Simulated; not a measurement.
# Simulated STM of Cr(100)-(2x1) missing row, part 4 of 4

What would an STM show on Cr(100)-(2x1) missing row at several biases?

Plane-wave DFT, PBE-D3(BJ), built-in PAW (the session's first sound run).

So far, work function, upper face (eV): step 2 (relaxation, PBE D3(BJ)) 3.76; step 3 (images and spectra, PBE D3(BJ)) 3.75; step 4 (another functional: hamiltonian.xc = "lda") 3.99; step 5 (another functional: hamiltonian.xc = "rpbe") 3.64.

### Step 7. A changed input: efield.amplitude = 0.02

Level of this step: plane-wave DFT, PBE-D3(BJ), built-in PAW; Tersoff-Hamann images.

Another changed input: it repeats the earlier run that gave the images with efield.amplitude to 0.02; its output block differs too.

Input file input.yaml:

```yaml
crystal:
  lattice:
    - [5.76, 0.0, 0.0]
    - [0.0, 2.88, 0.0]
    - [0.0, 0.0, 22.76]
  atoms:
    - { symbol: Cr, position: [0.0, 0.0, 0.3734622144], spin: 2.0 }
    - { symbol: Cr, position: [0.5, 0.0, 0.3734622144], spin: 2.0 }
    - { symbol: Cr, position: [0.25, 0.5, 0.4367311072], spin: -2.0 }
    - { symbol: Cr, position: [0.75, 0.5, 0.4367311072], spin: -2.0 }
    - { symbol: Cr, position: [0.0, 0.0, 0.5003804002], spin: 2.0 }
    - { symbol: Cr, position: [0.5, 0.0, 0.5012327785], spin: 2.0 }
    - { symbol: Cr, position: [0.2486368511, 0.5, 0.5627226028], spin: -2.0 }
    - { symbol: Cr, position: [0.7513631489, 0.5, 0.5627226028], spin: -2.0 }
    - { symbol: Cr, position: [0.0, 0.0, 0.6205369369], spin: 2.0 }
magnetization:
  spin_polarized: true
kpoints:
  mp_grid: { grid: [10, 20, 1] }
hamiltonian:
  xc: pbe
  dispersion: d3bj
scf:
  occupations: { method: fermi_dirac, width: 0.05 }
  convergence: { dr2_threshold: 1.0e-09 }
  n_extra_bands: 20
efield:
  axis: 3
  dipole_correction: true
  ramp_position: 0.97
  ramp_width: 0.06
  amplitude: 0.02
output:
  band_densities: [{ e_range: [-0.7, 0] }, { e_range: [0, 0.7] }]
  write_potential: true
  write_density: true
  volumetric_format: npy
```

Command:

```console
$ dft run input.yaml --threads 4 --pin off --max-ram 6144MiB --backend cpu --events-out ev --progress --plain --runs-dir out
```

Numbers of over 12 decimals in the logs are rounded to 6 here.

The log of the run:

```text
[...]
Crystal: 9 atoms, lattice volume = 377.561 Å³
Basis set: ecut = 420 eV, 7387 PW (Γ)
Bands: 83, of which v1, the nominal top of the filled ones, is band 63 counted from 1 (62 counted from 0)
Symmetry: 4 space group operations
k-points: 66 of 200
[...]
Starting moments: Σ|m| = 18 μB on 9 of 9 sites
[...]
SCF iter   1: F=—  HF=-30414.599790 eV  |F-HF|=—  |Δ(HF+E_count)|=         —  Δρ=6.71e-2 (↑6.60e-2 ↓6.71e-2)  dr2=6.25e1  dr2_m=4.56e0  M=2.321 μB ∫|m|=10.015 μB  β_m=1.00  ethr=3.10e-3  p=0.015 e·Å  D=7.37e-3 V/Å  ΔV_dip=-0.17 eV  dr2_dipole=7.60e-3  V_vac-E_F(+/−)=6.36/6.12 eV  ⟨swp⟩=9.4  Hψ=52945  notcnv=0  defer=1
[...]
SCF iter  19: F=-30395.810863 eV  HF=-30395.810863 eV  |F-HF|=4.18e-10  |Δ(HF+E_count)|=  4.73e-10  Δρ=1.99e-7 (↑1.99e-7 ↓1.07e-7)  dr2=4.23e-10  dr2_m=3.43e-11  M=4.140 μB ∫|m|=20.143 μB  ethr=1.00e-12  p=0.012 e·Å  D=5.76e-3 V/Å  ΔV_dip=-0.13 eV  dr2_dipole=2.78e-11  V_vac-E_F(+/−)=3.86/3.58 eV  ⟨swp⟩=10.5  Hψ=38544  notcnv=0
SCF 1 converged in 19 iterations: F = -30395.810863 eV  dr2 = 4.23e-10
[...]
SCF converged after 19 iterations
Magnetization: 4.1395 μB (65.0698 up, 60.9302 down)
Absolute magnetization: 20.1428 μB (∫|ρ↑−ρ↓|, with the PAW one-centre terms)
[...]
Per-site moments (μB) at R_I (Å): [(2.661909, 1.028838), (2.678480, 1.028838), (-1.663832, 1.028838), (-1.663832, 1.028838), (1.344827, 1.021964), (1.521176, 1.021177), (-1.921184, 0.998226), (-1.921184, 0.998226), (2.389655, 0.998226)]
Free energy (F): -30395.810863 eV
[...]
Internal energy: -30395.753394 eV  (E = F + TS)
E sigma→0 (E₀):  -30395.782129 eV
Entropy (-TS):   -0.057469 eV (-6.385 meV/atom)
Fermi energy:    2.784189 eV
Dipole field:    D = 0.005770 V/Å  (p = 0.012038 e·Å, saw-weighted, corrected)
Work function:   not extracted (applied field tilts the vacuum); planar V_es + V_field profile in the machine report
[...]
--- Band table (eV; the first three rows and the last of 132) ---
  k-point 0 ↑: bands = [... 59 lower, 1.9471, 1.9480, 1.9828, 2.2748, 2.5227, 2.6242, 2.7059, 2.7319, ... 16 higher]
  k-point 1 ↑: bands = [... 59 lower, 1.9401, 2.0621, 2.0949, 2.2840, 2.4274, 2.6199, 2.6869, 2.7458, ... 16 higher]
  k-point 2 ↑: bands = [... 59 lower, 2.0164, 2.1790, 2.1845, 2.2558, 2.3395, 2.4998, 2.7160, 2.7768, ... 16 higher]
  k-point 65 ↓: bands = [... 59 lower, 2.5006, 2.9109, 3.1306, 3.5452, 3.7891, 3.8116, 3.8447, 3.8881, ... 16 higher]
--- Band densities, each state counted as filled ---
  window                                       electrons  max residual (eV)  cut levels
  e_range: [-0.7, 0]                 2.900000 + 2.350000             3.1e-6           0
  e_range: [0, 0.7]                  3.140000 + 2.310000             3.5e-4           0
```

Run time: 4.8 min. Hardware: 4 threads of Arm Neoverse V1, shared host; peak memory 4 GiB; 19 min of CPU time.

This step gave:

```yaml
energy_at_zero_smearing: -30395.7821 eV
total_moment: 4.140 μB
dipole_along_the_normal: 0.01204 e·Å
decay_constant_at_minus_0p7_v: 0.9996 Å⁻¹
decay_constant_at_plus_0p7_v: 1.021 Å⁻¹
```

Tip height over the top atom over a1 and a2. Constant current at the density 7.784e-04 e/Å^3, sample bias -0.7 V.

Values in Å, 12 rows by 16 columns, each cell a mean:
```
2.84 2.80 2.72 2.58 2.36 2.12 1.87 1.68 1.60 1.71 1.91 2.16 2.43 2.61 2.74 2.81
2.84 2.80 2.72 2.59 2.36 2.13 1.89 1.70 1.63 1.73 1.93 2.17 2.43 2.61 2.74 2.81
2.84 2.80 2.72 2.59 2.37 2.15 1.92 1.73 1.66 1.76 1.95 2.19 2.44 2.61 2.74 2.81
2.84 2.80 2.72 2.59 2.38 2.16 1.94 1.76 1.69 1.79 1.98 2.20 2.45 2.62 2.74 2.81
2.84 2.80 2.72 2.60 2.39 2.17 1.96 1.78 1.71 1.80 1.99 2.21 2.45 2.62 2.74 2.81
2.84 2.80 2.72 2.60 2.39 2.18 1.96 1.79 1.72 1.81 2.00 2.22 2.46 2.62 2.74 2.81
2.84 2.80 2.72 2.60 2.39 2.18 1.96 1.78 1.72 1.81 1.99 2.21 2.45 2.62 2.74 2.81
2.84 2.80 2.72 2.59 2.39 2.17 1.95 1.77 1.70 1.79 1.98 2.21 2.45 2.62 2.74 2.81
2.84 2.80 2.72 2.59 2.38 2.15 1.93 1.74 1.67 1.77 1.96 2.19 2.44 2.62 2.74 2.81
2.84 2.80 2.72 2.59 2.37 2.14 1.90 1.71 1.64 1.74 1.94 2.18 2.44 2.61 2.74 2.81
2.84 2.80 2.72 2.58 2.36 2.12 1.88 1.68 1.61 1.71 1.92 2.17 2.43 2.61 2.74 2.81
2.84 2.80 2.72 2.58 2.36 2.12 1.87 1.67 1.60 1.70 1.91 2.16 2.43 2.61 2.74 2.81
```
Columns: a1 from 0 to 0.95; rows upwards: a2 from 0 to 0.95.

Tip height over the top atom over a1 and a2. Constant current at the density 1.464e-03 e/Å^3, sample bias +0.7 V.

Ten even steps from '_' (1.51 Å) to '@' (2.88 Å):
```
@@@@@@%%##**++--..______..--++**##%%@@@@
@@@@@@%%##**++--..______..--++**##%%@@@@
@@@@@@%%##**++--::______::--++**##%%@@@@
@@@@@@%%##**++--::______::--++**##%%@@@@
@@@@@@%%##**++--::______::--++**##%%@@@@
@@@@@@%%##**++--::______::--++**##%%@@@@
@@@@@@%%##**++--::______::--++**##%%@@@@
@@@@@@%%##**++--::..__..::--++**##%%@@@@
@@@@%%%%##**++--::..__..::--++**##%%%%@@
@@@@%%%%##**++--::..__..::--++**##%%%%@@
@@@@%%%%##**++--::..__..::--++**##%%%%@@
@@@@@@%%##**++--::..__..::--++**##%%@@@@
@@@@@@%%##**++--::______::--++**##%%@@@@
@@@@@@%%##**++--::______::--++**##%%@@@@
@@@@@@%%##**++--::______::--++**##%%@@@@
@@@@@@%%##**++--::______::--++**##%%@@@@
@@@@@@%%##**++--::______::--++**##%%@@@@
@@@@@@%%##**++--..______..--++**##%%@@@@
@@@@@@%%##**++--..______..--++**##%%@@@@
@@@@@@%%##**++--..______..--++**##%%@@@@
```
Columns: a1 from 0 to 0.95; rows upwards: a2 from 0 to 0.95.

```csv
quantity,this run,earlier run,difference
dipole along the normal (e·Å),0.01204,-0.005076,0.017
total moment (μB),4.140,4.141,-0.0018
decay constant at -0.7 V (Å⁻¹),0.9996,0.9918,0.0079
"corrugation at -0.7 V, setpoint from 2.5 Å (Å)",1.257,1.264,-0.0065
decay constant at +0.7 V (Å⁻¹),1.021,1.013,0.0078
"corrugation at +0.7 V, setpoint from 2.5 Å (Å)",1.371,1.375,-0.0041
```

The applied field differs between the two, so the dipoles differ in any case.

### Step 8. Outcome

| Property | Result |
| --- | --- |
| work function | 3.75 eV |
| filled states, sample bias -0.2 V, setpoint the mean density at 4 Å | corrugation 0.73 Å, highest over Cr |
| filled states, sample bias -0.7 V, setpoint the mean density at 2.5 Å | corrugation 1.3 Å, highest over Cr |
| filled states, sample bias -0.7 V, setpoint the mean density at 4 Å | corrugation 0.69 Å, highest 1.4 Å off the nearest upper atom (Cr) |
| filled states, sample bias -1.5 V, setpoint the mean density at 2.5 Å | corrugation 1.2 Å, highest 1.4 Å off the nearest upper atom (Cr) |
| filled states, sample bias -1.5 V, setpoint the mean density at 4 Å | corrugation 0.67 Å, highest 1.4 Å off the nearest upper atom (Cr) |
| empty states, sample bias +0.2 V, setpoint the mean density at 4 Å | corrugation 0.84 Å, highest over Cr |
| empty states, sample bias +0.7 V, setpoint the mean density at 2.5 Å | corrugation 1.4 Å, highest over Cr |
| empty states, sample bias +0.7 V, setpoint the mean density at 4 Å | corrugation 0.74 Å, highest over Cr |
| empty states, sample bias +1.5 V, setpoint the mean density at 4 Å | corrugation 0.83 Å, highest over Cr |

In words: The bright spots lie over Cr or, by bias and height, over a site between the upper atoms in the filled states and over Cr in the empty states, with corrugations from 0.67 to 1.4 Å. Between 3 and 5 Å the density falls as exp(−2κz) with κ from 0.92 to 1.03 Å⁻¹, so the current drops by a factor of 6.3 to 7.8 per ångström. A spin-polarised tip changes the corrugation; over all biases run the largest change is from 0.69 to 0.75 Å. The Tersoff-Hamann model takes an s-wave tip and leaves out forces between tip and sample. Images nearer than 3 Å are at the edge of what it can describe. The in-plane cell was held at the value typed in, not relaxed. The magnetic order is the one reached from the typed start; other orders were not compared.

[Logs are printed without paths, hosts, clocks, repeated set-up lines and the standing remarks that a program may print on its own settings, such as how far it seeks lower states.]

[Hosts, paths, dates, database ids (printed as entryN), source tags and the programs' standing remarks are cut or masked in the printed files.]
